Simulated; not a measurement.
**How many bands does the GW gap of ZrSe2/ZrSe2 (1T multilayer) need?**

How do accuracy and time trade against each other in G0W0 on ZrSe2/ZrSe2 (1T multilayer)?

Method: G0W0 on LDA, plane waves, PAW; PAW set soft_1.

### 1. The structure

The cell holds 6 atoms: 2 Zr and 4 Se. Cell: a = 3.713 Å, b = 3.713 Å, c = 41.400 Å, α = 90.0°, β = 90.0°, γ = 120.0°. Regions: layer 1 (ZrSe2), 3 atoms (1 Zr and 2 Se); layer 2 (ZrSe2), 3 atoms (1 Zr and 2 Se). Vacuum lies along c.

Coordinates:

```cif
data_structure
_symmetry_space_group_name_H-M 'P 1'
_symmetry_Int_Tables_number 1
_cell_length_a 3.7126
_cell_length_b 3.7126
_cell_length_c 41.4000
_cell_angle_alpha 90.000
_cell_angle_beta 90.000
_cell_angle_gamma 120.000
_cell_volume 494.19
loop_
_atom_site_label
_atom_site_type_symbol
_atom_site_fract_x
_atom_site_fract_y
_atom_site_fract_z
_atom_site_occupancy
Zr1 Zr 0.00000 0.00000 0.42813 1
Se2 Se 0.33333 0.66667 0.46612 1
Se3 Se 0.66667 0.33333 0.39034 1
Zr4 Zr 0.00000 0.00000 0.57187 1
Se5 Se 0.33333 0.66667 0.60966 1
Se6 Se 0.66667 0.33333 0.53388 1
```

The structure was relaxed with LDA. The runs that relaxed it are not among those shown. The Coulomb interaction is cut off across the vacuum.

### 2. 242 empty bands, screening to 36 eV

G0W0 replaces the xc potential by the self-energy, built once from these orbitals. Only a window of levels is corrected, while the sums run over the empty bands that the input names. This step takes PAW set soft_1 files.

The input, input.yaml:

```yaml
crystal:
  lattice:
    - [3.7126241146, 0.0, 0.0]
    - [-1.8563120573, 3.2152267979, 0.0]
    - [0.0, 0.0, 41.4]
  atoms:
    - { symbol: Zr, position: [0.0, 0.0, 0.4281342289] }
    - { symbol: Se, position: [0.3333333333, 0.6666666667, 0.4661160946] }
    - { symbol: Se, position: [0.6666666667, 0.3333333333, 0.39033827] }
    - { symbol: Zr, position: [0.0, 0.0, 0.5718657711] }
    - { symbol: Se, position: [0.3333333333, 0.6666666667, 0.60966173] }
    - { symbol: Se, position: [0.6666666667, 0.3333333333, 0.5338839054] }
  periodic: [true, true, false]
kpoints:
  mp_grid: { grid: [6, 6, 1] }
hamiltonian:
  xc: lda
  pseudopotentials: { kind: paw, paw: { folder: soft_1 }, xc_functional: pbe }
scf:
  occupations: { method: fixed }
gw:
  n_empty_bands: 242
  ecut_chi: 36
  qp_bands: [v2, c2]
  qp_kpoints: band_edges
  screening: { model: contour_deformation }
```

Command:

```console
dft run input.yaml --threads 4 --pin off --max-ram 17510MiB --backend cpu --events-out ev --progress --plain --runs-dir out
```

Numbers of over 12 decimals in the logs are rounded to 6 here.

What it wrote:

```text
Engine: dft, aarch64-unknown-linux-gnu
Pseudopotentials: kind: paw
Pseudopotential: Zr, paw, valence charge 12, recommended cutoff 420 eV (normal), soft_1/Zr.paw
Pseudopotential: Se, paw, valence charge 16, recommended cutoff 420 eV (normal), soft_1/Se.paw
Functional definition: SPW92
  exchange = slater_x
  correlation = pw_c
Crystal: 6 atoms, lattice volume = 494.189 Å³
Basis set: ecut = 420 eV, 9715 PW (Γ)
Bands: 53, of which v1, the nominal top of the filled ones, is band 44 counted from 1 (43 counted from 0)
Symmetry: 12 space group operations
Space group: P-3m1 (ITA 164), of the structure as read, at distance tolerance 7.9e-5 Å
k-points: 7 of 36
Non-local potential: Zr, projectors of the file, l = 0: 3, l = 1: 2, l = 2: 2, l = 3: 1
Non-local potential: Se, projectors of the file, l = 0: 2, l = 1: 2, l = 2: 3, l = 3: 1
PAW form: soft (Blöchl's): semilocal exchange-correlation on the pseudo side does not see the compensation charge
PAW frozen core: Zr, regenerated for the run's functional, and the local potential with it (the file was generated under x = pbe(κ = 0.804, μ = 0.219515), c = pbe(β = 0.066725))
PAW frozen core: Se, regenerated for the run's functional, and the local potential with it (the file was generated under x = pbe(κ = 0.804, μ = 0.219515), c = pbe(β = 0.066725))
PAW one-centre angular grid: Zr, 590 points (default); XC on 64 Gauss nodes
PAW one-centre angular grid: Se, 590 points (default); XC on 64 Gauss nodes
Initial density: superposition of atomic densities (neutral atoms: chi_scale 0, normalization atom)
Initial wavefunctions: pseudopotential atomic-orbital guess
Functional: x = slater, c = lda
SCF iter   1: F=—  HF=-29697.029721 eV  |F-HF|=—  |Δ(HF+E_count)|=         —  Δρ=2.09e-2  dr2=3.23e0  ethr=3.10e-3  ⟨swp⟩=6.9  Hψ=1393  notcnv=0  defer=46
preconditioner: auto → Resta (q_TF=auto, 2.046 Å⁻¹)  ε∞=2.3  [insulator: Δε(μ)=0.776 eV  Ē_g=8.339 eV  n_scr=80 (ndim 8)  ℏωp=9.4 eV  f_vac=0.693  ε∞_Penn≈2.3  vacuum switching on, ρ_ref=5.0e-3 e/Å³]
SCF iter   2: F=—  HF=-29696.034406 eV  |F-HF|=—  |Δ(HF+E_count)|=   9.95e-1  Δρ=8.22e-3  dr2=4.77e-1  ethr=3.10e-3  ⟨swp⟩=3.7  Hψ=690  notcnv=0  defer=47
SCF iter   3: F=—  HF=-29695.934948 eV  |F-HF|=—  |Δ(HF+E_count)|=   9.95e-2  Δρ=4.56e-3  dr2=1.75e-1  ethr=5.42e-4  ⟨swp⟩=3.7  Hψ=690  notcnv=0  defer=47
SCF iter   4: F=—  HF=-29695.904248 eV  |F-HF|=—  |Δ(HF+E_count)|=   3.07e-2  Δρ=1.55e-3  dr2=1.98e-2  ethr=1.99e-4  ⟨swp⟩=3.6  Hψ=558  notcnv=0  defer=49
SCF iter   5: F=—  HF=-29695.906320 eV  |F-HF|=—  |Δ(HF+E_count)|=   2.07e-3  Δρ=8.75e-4  dr2=3.64e-2  ethr=2.24e-5  ⟨swp⟩=4.6  Hψ=750  notcnv=0  defer=49
SCF iter   6: F=—  HF=-29695.902918 eV  |F-HF|=—  |Δ(HF+E_count)|=   3.40e-3  Δρ=2.51e-4  dr2=2.97e-4  ethr=2.24e-5  ⟨swp⟩=3.0  Hψ=504  notcnv=0  defer=49
SCF iter   7: F=—  HF=-29695.902993 eV  |F-HF|=—  |Δ(HF+E_count)|=   7.44e-5  Δρ=9.86e-5  dr2=4.84e-5  ethr=3.37e-7  ⟨swp⟩=4.6  Hψ=867  notcnv=0  defer=49
SCF iter   8: F=—  HF=-29695.903025 eV  |F-HF|=—  |Δ(HF+E_count)|=   3.27e-5  Δρ=2.40e-5  dr2=5.01e-6  ethr=5.50e-8  ⟨swp⟩=2.9  Hψ=517  notcnv=0  defer=47
SCF iter   9: F=—  HF=-29695.903027 eV  |F-HF|=—  |Δ(HF+E_count)|=   1.94e-6  Δρ=4.75e-6  dr2=1.67e-7  ethr=5.70e-9  ⟨swp⟩=3.3  Hψ=629  notcnv=0  defer=47
SCF iter  10: F=-29695.903028 eV  HF=-29695.903028 eV  |F-HF|=6.25e-9  |Δ(HF+E_count)|=   2.11e-7  Δρ=1.27e-6  dr2=1.61e-8  ethr=1.14e-10  ⟨swp⟩=19.4  Hψ=1893  notcnv=0
SCF 1 converged in 10 iterations: F = -29695.903028 eV  dr2 = 1.61e-8
  greatest PAW one-centre occupation: 1.000 electrons in one spin orbital (limit 2), on the Se atom at site 5 (counted from 0), in its partial waves of l = 2
NSCF: frozen V_eff on 7 k-points
G₀W₀ screening: q 1/7
[... further progress lines ...]
SCF converged after 10 iterations
Free energy (F): -29695.903028 eV
Harris-Foulkes:  -29695.903028 eV  (|F-HF|=6.25e-9)
Internal energy: -29695.903028 eV  (E = F + TS)
E sigma→0 (E₀):  -29695.903028 eV
Fermi energy:    -5.637705 eV
--- Per-component energies (eV) ---
  E_band       = -3071.529063
  E_kinetic    = 1081.040659
  E_local      = -396948.828026  (includes V_loc(G=0)·N_el)
  E_nonlocal   = -1247.694402
  E_hartree    = 197872.753971
  E_xc         = -648.819675
  E_vxc        = -730.550352  (∫ρ·V_xc dr)
  E_paw        = -13900.142819  (= ΣΔE_a)
  E_vpaw       = -971.003771  (= ΣTr[D̂ρ^β])
  E_aug_tail   = -0.001544  (compensation charges beyond the density's cutoff)
  E_ewald      = 184086.178567
  E_core_change = 9.610240  (= ΣΔE_core)
  E_smearing   = -0.000000  (= −TS)
  E_closure    = -0.000000  (closes the sum)
  Σ components = -29695.903028   (vs F -29695.903028, Δ=0.00e0)
--- Band table (eV; the first three rows and the last of 7) ---
  k-point 0: bands = [... 40 lower, -5.7852, -5.7852, -5.6377, -5.6377, -4.6840, -4.6840, -4.6612, -4.6612, ... 5 higher]
  k-point 1: bands = [... 40 lower, -6.7751, -6.5324, -6.3598, -6.1214, -4.7425, -4.7243, -3.8700, -3.8407, ... 5 higher]
  k-point 2: bands = [... 40 lower, -7.3194, -6.9493, -6.7314, -6.6585, -5.2662, -5.1550, -3.2714, -3.1992, ... 5 higher]
  k-point 6: bands = [... 40 lower, -8.0487, -7.8454, -7.8454, -7.5995, -3.8719, -3.8366, -3.4483, -3.4483, ... 5 higher]
--- G₀W₀: contour deformation, 8 samples at zero and on the imaginary axis and 2 off it, 36 q-points, 242 empty bands' worth ---
  eigenvalues of the whole cell's RPA ε∞ on this k-mesh (on a slab, of 1 + 4πα/V) = 1.2508, 9.2463, 9.2463; static W/v taken at q = 0 is 0.269822
  bands read: the sum over 286 bands ends inside a degenerate multiplet in 1 slot, whose members it reads at an even weight; the widest, k=6: bands 286 to 287 (counted from 1) at 1/2 each
  gw.qp_kpoints: band_edges: 4 of 7 stored k-points solved, in 1 pass; an edge of the gap read off the rows below is read off those points alone
    valence top: of the k-points left out ik 4 came nearest to being solved in a further pass, in band 44 (counted from 1, as in the quasiparticle table): it holds the edge there only if its correction is more favourable than any solved in that band by at least 0.892 eV; those differ by 0.138 eV
    conduction bottom: of the k-points left out ik 5 came nearest to being solved in a further pass, in band 45 (counted from 1, as in the quasiparticle table): it holds the edge there only if its correction is more favourable than any solved in that band by at least 0.858 eV; those differ by 0.146 eV
  `?` marks the rows in doubt; gw_qp.tsv's column doubts and the gw_qp event give each row's grounds
    ik  band        ε_KS         Σx   Σc(E_QP)       V_xc       Z   E_QP_lin       E_QP  E_QP is
     0    43     -5.6377   -17.5814     1.7012   -16.1940  0.7170    -5.3276    -5.3239  root
     0    44     -5.6377   -17.5814     1.7012   -16.1940  0.7170    -5.3276    -5.3239  root
     0    45     -4.6840   -10.6518    -4.6320   -16.2560  0.6964    -3.6086    -3.7118  root ?
     0    46     -4.6840   -10.6518    -4.6320   -16.2560  0.6964    -3.6086    -3.7118  root ?
     1    43     -6.3598   -16.8428     1.4257   -15.7387  0.7071    -6.0424    -6.0381  root
     1    44     -6.1214   -17.0366     1.8659   -15.4170  0.7084    -5.8777    -5.8750  root
     1    45     -4.7425   -10.4084    -4.3941   -15.7128  0.6977    -3.7489    -3.8322  root
     1    46     -4.7243   -10.5348    -4.3467   -15.7972  0.6989    -3.7234    -3.8086  root
     2    43     -6.7314   -17.2948     1.9486   -15.5655  0.7026    -6.5145    -6.5121  root
     2    44     -6.6585   -17.2272     2.0891   -15.3448  0.6994    -6.4537    -6.4518  root
     2    45     -5.2662   -10.1229    -4.0115   -14.9794  0.7057    -4.3601    -4.4212  root
     2    46     -5.1550   -10.3628    -3.9797   -15.1996  0.7045    -4.2307    -4.2979  root
     3    43     -6.9232   -17.1149     2.1790   -15.0959  0.6956    -6.7649    -6.7632  root
     3    44     -6.6707   -17.6149     2.1875   -15.6031  0.7051    -6.4965    -6.4950  root
     3    45     -5.4694   -10.2932    -3.7990   -14.9181  0.7073    -4.5895    -4.6435  root
     3    46     -5.3368   -10.5773    -3.7837   -15.2036  0.7061    -4.4312    -4.4941  root
```

Elapsed: 92 s, on 4 threads of Arm Neoverse V2, shared host; peak memory 2.1 GiB; 6 min of CPU time.

This step gave:

* bands summed: 286
* plane waves in the screening matrix: 227
* q-points in the mesh: 36
* G0W0 gap on the mesh: 0.6804 eV
* k of the valence top: 0, 0, 0
* k of the conduction bottom: 0, -0.5, 0
* starting gap on the mesh: 0.1683 eV
* Z at the valence top: 0.7170
* Z at the conduction bottom: 0.7073
* least direct G0W0 gap on the computed points: 1.612 eV

The gap on the mesh goes from 0.17 eV to 0.68 eV, a correction of +0.51 eV. Between the two edge states, bare exchange in place of the xc potential would open the gap by 6.01 eV, and correlation takes back 5.50 eV.

### 3. 588 empty bands, screening to 65 eV

Another rung: the empty bands reach about as high as the screening cutoff, so the two stay in balance.

Changes to input.yaml since step 2:

```diff
@@ -20,5 +20,6 @@
   occupations: { method: fixed }
+  convergence: { dr2_threshold: 1.0e-10 }
 gw:
-  n_empty_bands: 242
-  ecut_chi: 36
+  n_empty_bands: 588
+  ecut_chi: 65.0
   qp_bands: [v2, c2]
```

What it wrote:

```text
[...]
Crystal: 6 atoms, lattice volume = 494.189 Å³
Basis set: ecut = 420 eV, 9715 PW (Γ)
Bands: 53, of which v1, the nominal top of the filled ones, is band 44 counted from 1 (43 counted from 0)
[... 1 set-up line as in the run before ...]
[...]
k-points: 7 of 36
[...]
SCF iter   1: F=—  HF=-29697.029721 eV  |F-HF|=—  |Δ(HF+E_count)|=         —  Δρ=2.09e-2  dr2=3.23e0  ethr=3.10e-3  ⟨swp⟩=6.9  Hψ=1393  notcnv=0  defer=46
[...]
SCF iter  12: F=-29695.903028 eV  HF=-29695.903028 eV  |F-HF|=1.09e-11  |Δ(HF+E_count)|=  3.42e-10  Δρ=1.18e-7  dr2=5.52e-11  ethr=1.00e-12  ⟨swp⟩=20.6  Hψ=2109  notcnv=0
SCF 1 converged in 12 iterations: F = -29695.903028 eV  dr2 = 5.52e-11
[...]
NSCF: frozen V_eff on 7 k-points
G₀W₀ screening: q 1/7
[... further progress lines ...]
SCF converged after 12 iterations
Free energy (F): -29695.903028 eV
[...]
Internal energy: -29695.903028 eV  (E = F + TS)
E sigma→0 (E₀):  -29695.903028 eV
Fermi energy:    -5.637614 eV
[...]
--- Band table (eV; the first three rows and the last of 7) ---
  k-point 0: bands = [... 40 lower, -5.7851, -5.7851, -5.6376, -5.6376, -4.6839, -4.6839, -4.6611, -4.6611, ... 5 higher]
  k-point 1: bands = [... 40 lower, -6.7750, -6.5323, -6.3597, -6.1213, -4.7424, -4.7242, -3.8699, -3.8406, ... 5 higher]
  k-point 2: bands = [... 40 lower, -7.3193, -6.9492, -6.7313, -6.6584, -5.2661, -5.1549, -3.2713, -3.1991, ... 5 higher]
  k-point 6: bands = [... 40 lower, -8.0486, -7.8453, -7.8453, -7.5994, -3.8718, -3.8365, -3.4482, -3.4482, ... 5 higher]
[...]
0    43     -5.6376   -17.5815     1.3944   -16.1940  0.7094    -5.6306    -5.6306  root
     0    44     -5.6376   -17.5815     1.3944   -16.1940  0.7094    -5.6306    -5.6306  root
     0    45     -4.6839   -10.6518    -4.8607   -16.2560  0.6902    -3.8947    -3.9404  root
     0    46     -4.6839   -10.6518    -4.8607   -16.2560  0.6902    -3.8947    -3.9404  root
     1    43     -6.3597   -16.8428     1.1421   -15.7387  0.7003    -6.3217    -6.3216  root
     1    44     -6.1213   -17.0366     1.5928   -15.4171  0.7010    -6.1481    -6.1480  root
     1    45     -4.7424   -10.4084    -4.6207   -15.7128  0.6918    -4.0218    -4.0586  root
     1    46     -4.7242   -10.5348    -4.5737   -15.7972  0.6930    -3.9980    -4.0355  root
[...]
3    43     -6.9231   -17.1149     1.9262   -15.0959  0.6883    -7.0166    -7.0159  root
     3    44     -6.6707   -17.6149     1.9119   -15.6031  0.6982    -6.7710    -6.7706  root
     3    45     -5.4693   -10.2932    -4.0173   -14.9181  0.7016    -4.8378    -4.8617  root
     3    46     -5.3367   -10.5773    -4.0027   -15.2036  0.7002    -4.6861    -4.7131  root
```

The job ended after 7.5 min (4 threads; peak memory 4.8 GiB; 29 min of CPU time).

This step gave:

- bands summed: 632
- plane waves in the screening matrix: 625
- q-points in the mesh: 36
- G0W0 gap on the mesh: 0.7689 eV
- k of the valence top: 0, 0, 0
- k of the conduction bottom: 0, -0.5, 0
- starting gap on the mesh: 0.1683 eV
- Z at the valence top: 0.7094
- Z at the conduction bottom: 0.7016
- least direct G0W0 gap on the computed points: 1.690 eV

Against the run with 6×6×1 mesh, 242 empty bands, screening to 36 eV, PAW set soft_1 files, the gap moves by +0.09 eV.

### 4. Side by side

Times are wall times on 4 threads of Arm Neoverse V2, shared host, good to a factor of about two.

```tsv
mesh	files	frequency	bands summed	cutoff (eV)	start (eV)	G0W0 (eV)	time	host memory (GiB)
6×6×1	PAW set soft_1	contour deformation	286	36	0.168	0.680	92 s	2.1
6×6×1	PAW set soft_1	contour deformation	632	65	0.168	0.769	7.5 min	4.8
```

The parts of the quasiparticle energy at the two band edges (eV; QP = start + Σx + Σc − Vxc):

```tsv
run	edge	start	Σx	Σc	Vxc	Z	QP
286 bands	valence top	-5.64	-17.58	1.70	-16.19	0.72	-5.32
286 bands	conduction bottom	-5.47	-10.29	-3.80	-14.92	0.71	-4.64
632 bands	valence top	-5.64	-17.58	1.39	-16.19	0.71	-5.63
632 bands	conduction bottom	-5.47	-10.29	-4.02	-14.92	0.70	-4.86
```

### 5. Results

- 286 bands, 36 eV: 0.680 eV
- 632 bands, 65 eV: 0.769 eV
- estimated limit in bands and cutoff: 0.84 eV
- mesh and start: 6×6×1, LDA

A line in one over the bands through the two rungs gives 0.84 eV, +0.07 eV from the top rung; with two points alone it is an unchecked estimate. The rungs stand 0.16 eV (286 bands) and 0.07 eV (632 bands) from it. From 286 to 632 bands the gap moves by +0.09 eV while the time grows 4.9-fold. Σc changes by −0.31 eV at the valence top and −0.22 eV at the conduction bottom, so the levels themselves move more than the gap between them. The mesh in the plane is coarse for a sheet; gap and any exciton binding can still move on denser ones. The many-body steps are scalar-relativistic: spin-orbit coupling is not in them.

[Paths, hosts, dates, memory and timing lines, banners, echoed tables and standing remarks are left out of the program output.]

[Logs are printed without paths, hosts, clocks, repeated set-up lines and the standing remarks that a program may print on its own settings, such as how far it seeks lower states.]

[Runs of the session that timed out or met a known fault of the program may be left out.]

[Cells called generated may have been cut or substituted from an entry of the Crystallography Open Database or the Materials Project.]

[Hosts, paths, dates, database ids (printed as entryN), source tags and the programs' standing remarks are cut or masked in the printed files.]
